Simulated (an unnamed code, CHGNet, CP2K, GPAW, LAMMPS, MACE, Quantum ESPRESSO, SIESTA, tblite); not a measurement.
# What went wrong? GPAW on amorphous polyacrylonitrile (as short chains C14N4H18) at 360 K (108 atoms)

Program: GPAW 26.7.0, a calculation on a cell of 42 C, 12 N and 54 H, 10.3 Å³ an atom.

Input file run.py:

```python
import numpy as np
from ase.io import read
from gpaw import GPAW, FermiDirac, Mixer

atoms = read("structure.xyz")
atoms.calc = GPAW(
    mode="lcao",
    basis="dzp",
    h=0.18,
    xc="PBE",
    kpts={"size": (1, 1, 1), "gamma": True},
    occupations=FermiDirac(0.05),
    mixer=Mixer(0.8, 1, 1),
    maxiter=60,
    symmetry={"point_group": False},
    txt="gpaw.txt",
)
energy = atoms.get_potential_energy(force_consistent=True)
forces = atoms.get_forces()
print(f"energy {energy:.6f} eV")
print("forces (eV/A)")
for i, (a, f) in enumerate(zip(atoms, forces)):
    print(f"{i:4d} {a.symbol:2s} {f[0]:10.5f} {f[1]:10.5f} {f[2]:10.5f}")
print(f"Fermi level {atoms.calc.get_fermi_level():.4f} eV")
for k in range(len(atoms.calc.get_ibz_k_points())):
    for s in range(atoms.calc.get_number_of_spins()):
        e = atoms.calc.get_eigenvalues(kpt=k, spin=s)
        n = np.searchsorted(e, atoms.calc.get_fermi_level())
        print(f"k {k} spin {s} levels about the Fermi level:", np.round(e[max(n - 6, 0):n], 4).tolist(), "|", np.round(e[n:n + 6], 4).tolist())
```

Input file structure.xyz:

```xyz
108
Lattice="10.34621 0.00000 0.00000 0.00000 10.34621 0.00000 0.00000 0.00000 10.34621" Properties=species:S:1:pos:R:3 pbc="T T T"
C 0.73044 7.25176 3.71770
C 1.68291 6.50435 2.75457
C 2.69498 7.49448 2.24554
C 2.27420 7.99576 0.90902
N 1.98099 8.51441 10.24844
C 4.12245 6.89006 2.27337
C 4.61193 5.87934 1.24486
C 4.79071 6.61599 0.00445
N 4.64183 7.25683 9.43202
C 3.58548 4.71042 1.12256
[... 94 atom lines left out ...]
H 3.84310 9.35411 6.80243
H 3.70487 7.35471 5.46114
H 5.41107 7.55635 4.91207
H 5.05071 7.09740 6.66037
```

On the command line:

```sh
OMP_NUM_THREADS=1 python run.py > output.txt
```

The log of the run:

```text
gpaw.KohnShamConvergenceError
```

gpaw.txt:

```text
Input parameters:
  mode=LCAO(),
  basis={'default': 'dzp'},
  h=0.18,
  kpts=MonkhorstPack(size=(1, 1, 1), gamma=True),
  maxiter=60,
  mixer=Pulay(name='pulay', nmaxold=1, beta=0.8, weight=1, sigma=0.015, g_ss=None),
  occupations=Occupations(name='fermi-dirac', width=0.05, fixmagmom=False),
  symmetry=Symmetry(point_group=False),
  xc=XC(name='PBE')
Unit cell  # Å
| periodic |         x |         y |         z |   lengths |    angles |
|----------|-----------|-----------|-----------|-----------|-----------|
|      yes | 10.346210 |  0.000000 |  0.000000 | 10.346210 | 90.000000 |
|      yes |  0.000000 | 10.346210 |  0.000000 | 10.346210 | 90.000000 |
|      yes |  0.000000 |  0.000000 | 10.346210 | 10.346210 | 90.000000 |
Number of symmetries: 1
Symmetry operations  # r_c * U_cc + t_c -> r_c
|   | kind |            matrix            |
|---|------|------------------------------|
| 0 |  E   |  1, 0, 0,  0, 1, 0,  0, 0, 1 |
BZ-sampling:
  Number of BZ points: 1
  Number of IBZ points: 1
  Monkhorst-Pack size: [1, 1, 1]
  Monkhorst-Pack shift: [0, 0, 0]
K-points  # in reciprocal-cell coordinates
|   |                                coordinates |     weight |
|---|--------------------------------------------|------------|
| 0 | (  0.00000000,   0.00000000,   0.00000000) | 1.00000000 |
basis functions: 972
Spin-components: 1 (collinear spins)
Bands:           174
Projectors:      432
Spin-degeneracy: 2
Datatype:        <class 'float'>
Parallelization:
  kpt:    1
  domain: 1
  band:   1
Density:
  Valence electrons: 282.0
  Components: 1
  Grid points: [56 56 56]
  Charge: 0.0  # |e|
Potential:
  Grid points: [56 56 56]
species:
  C:
    name:    Carbon
    Z:       6.0
    valence: 4
    core:    2
    LCAO basis set for C:
      Name: dzp
      Number of radial functions: 5
      Number of spherical harmonics: 13
        l=0, rc=5.5469 Bohr: 2s-sz confined orbital
        l=1, rc=6.6719 Bohr: 2p-sz confined orbital
        l=0, rc=3.0312 Bohr: 2s-dz split-valence wave
        l=1, rc=3.7500 Bohr: 2p-dz split-valence wave
        l=2, rc=6.6719 Bohr: d-type Gaussian polarization
      Number of RI-basis functions 0
  N:
    name:    Nitrogen
    Z:       7.0
    valence: 5
    core:    2
    LCAO basis set for N:
      Name: dzp
      Number of radial functions: 5
      Number of spherical harmonics: 13
        l=0, rc=4.8594 Bohr: 2s-sz confined orbital
        l=1, rc=6.0625 Bohr: 2p-sz confined orbital
        l=0, rc=2.6094 Bohr: 2s-dz split-valence wave
        l=1, rc=3.2656 Bohr: 2p-dz split-valence wave
        l=2, rc=6.0625 Bohr: d-type Gaussian polarization
      Number of RI-basis functions 0
  H:
    name:    Hydrogen
    Z:       1.0
    valence: 1
    core:    0
    LCAO basis set for H:
      Name: dzp
      Number of radial functions: 3
      Number of spherical harmonics: 5
        l=0, rc=6.4219 Bohr: 1s-sz confined orbital
        l=0, rc=3.6094 Bohr: 1s-dz split-valence wave
        l=1, rc=6.4219 Bohr: p-type Gaussian polarization
      Number of RI-basis functions 0
Reference energy: -61615.507662  # eV
eigensolver:
density mixing:
  Pulay-Mixer
  Linear mixing parameters: 0.8
  No metric
occupation numbers:
  Fermi-Dirac:
    width: 0.0500  # eV
FastPoissonSolver using
    Stencil: 6*3+1=19 point O(h^6) finite-difference Laplacian
xc functional:
  name: PBE with 2 nearest neighbor stencil
interpolation: tri-quintic # 5. degree polynomial
Initialization done in: 6.424 s
convergence criteria:
- Maximum [total energy] change in last 3 cyles: 0.0005 eV / valence electron
- Maximum integral of absolute [dens]ity change: 0.0001 electrons / valence electron
- Maximum integral of absolute [eigenst]ate change: 4e-08 eV^2 / valence electron
maximum number of iterations: 60
SCF iterations
|iter     |      energy | eigst |  dens |
|---------|-------------|-------|-------|
|iter:   1| -667.767029 |      c|       |
|iter:   2| -668.872512 |      c| -0.76 |
|iter:   3| -759.013920 |      c| -0.91 |
|iter:   4|-1117.611321 |      c| -0.70 |
|iter:   5|-3877.016476 |      c| -0.39 |
|iter:   6|-24631.769996 |      c| -0.04 |
[...]
|iter:  59|-51258.988933 |      c| +0.22 |
|iter:  60|-52559.029934 |      c| +0.22 |
timing:  # [seconds]
```

It took 5.4 min on 1 thread of Arm Neoverse V2, shared host; peak memory 0.85 GiB.

Banners, paths, timers and routine set-up lines are dropped from the logs unmarked, and long logs keep their key lines alone; longer cuts are marked.

Q: Name the fault.

Mixing far too strong: mixing weight 0.8.

The run ended unconverged.

[Also dropped from logs without a mark: logging warnings of Python, and SIESTA's first energy breakdown and zero terms.]

[Logs are printed without paths, hosts, clocks, repeated set-up lines and the standing remarks that a program may print on its own settings, such as how far it seeks lower states.]

[Hosts, paths, dates, database ids (printed as entryN), source tags and the programs' standing remarks are cut or masked in the printed files.]

[This study's Quantum ESPRESSO runs used version 7.5.]
